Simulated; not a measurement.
# Calculated records

```cif
data_cabrcl
_symmetry_space_group_name_H-M 'P 1'
_symmetry_Int_Tables_number 1
_cell_length_a 4.1408
_cell_length_b 4.1408
_cell_length_c 20.9988
_cell_angle_alpha 90.000
_cell_angle_beta 90.000
_cell_angle_gamma 120.000
_cell_volume 311.81
loop_
_atom_site_label
_atom_site_type_symbol
_atom_site_fract_x
_atom_site_fract_y
_atom_site_fract_z
_atom_site_occupancy
Br1 Br 0.66667 0.33333 0.42860 1
Ca2 Ca 0.00000 0.00000 0.50591 1
Cl3 Cl 0.33333 0.66667 0.57140 1
_calc_subject '1T-CaClBr monolayer in a perpendicular field'
_calc_method 'plane-wave DFT, PBE-D3(BJ), built-in PAW (and 1 further level or step)'
_calc_program 'unnamed code'
_calc_settings_of_one_run 'cutoff 420 eV, 12×12×1 k-mesh, smearing width 0.02585 eV, 1 layers, stack 1T-CaClBr monolayer, PAW set soft 2'
_calc_cost '4 runs, 3.1 min in all on 2 threads of Intel Xeon at 2.50GHz (Skylake/Cascade Lake), shared host (the runs of this entry)'
_calc_notes 'The program’s warnings: xc potential rough in thin density. Semilocal functionals give gaps that are too small, and excitons are not included. Spin-orbit coupling is left out.'
_calc_gap_without_field '5.13 eV'
_calc_ionisation_energy_upper_face '7.50 eV'
_calc_electron_affinity_upper_face '2.37 eV'
_calc_step_between_the_vacuum_levels '-0.263 eV'
_calc_equivalent_conductor_thickness_atoms_held '3.96 Å'
```

[Logs are printed without paths, hosts, clocks, repeated set-up lines and the standing remarks that a program may print on its own settings, such as how far it seeks lower states.]

[Hosts, paths, dates, database ids (printed as entryN), source tags and the programs' standing remarks are cut or masked in the printed files.]

[Maps of the electrostatic potential energy from the program leave out the sawtooth potential of an applied field or a dipole correction, so their vacuum need not be flat; planar profiles and work functions include it.]
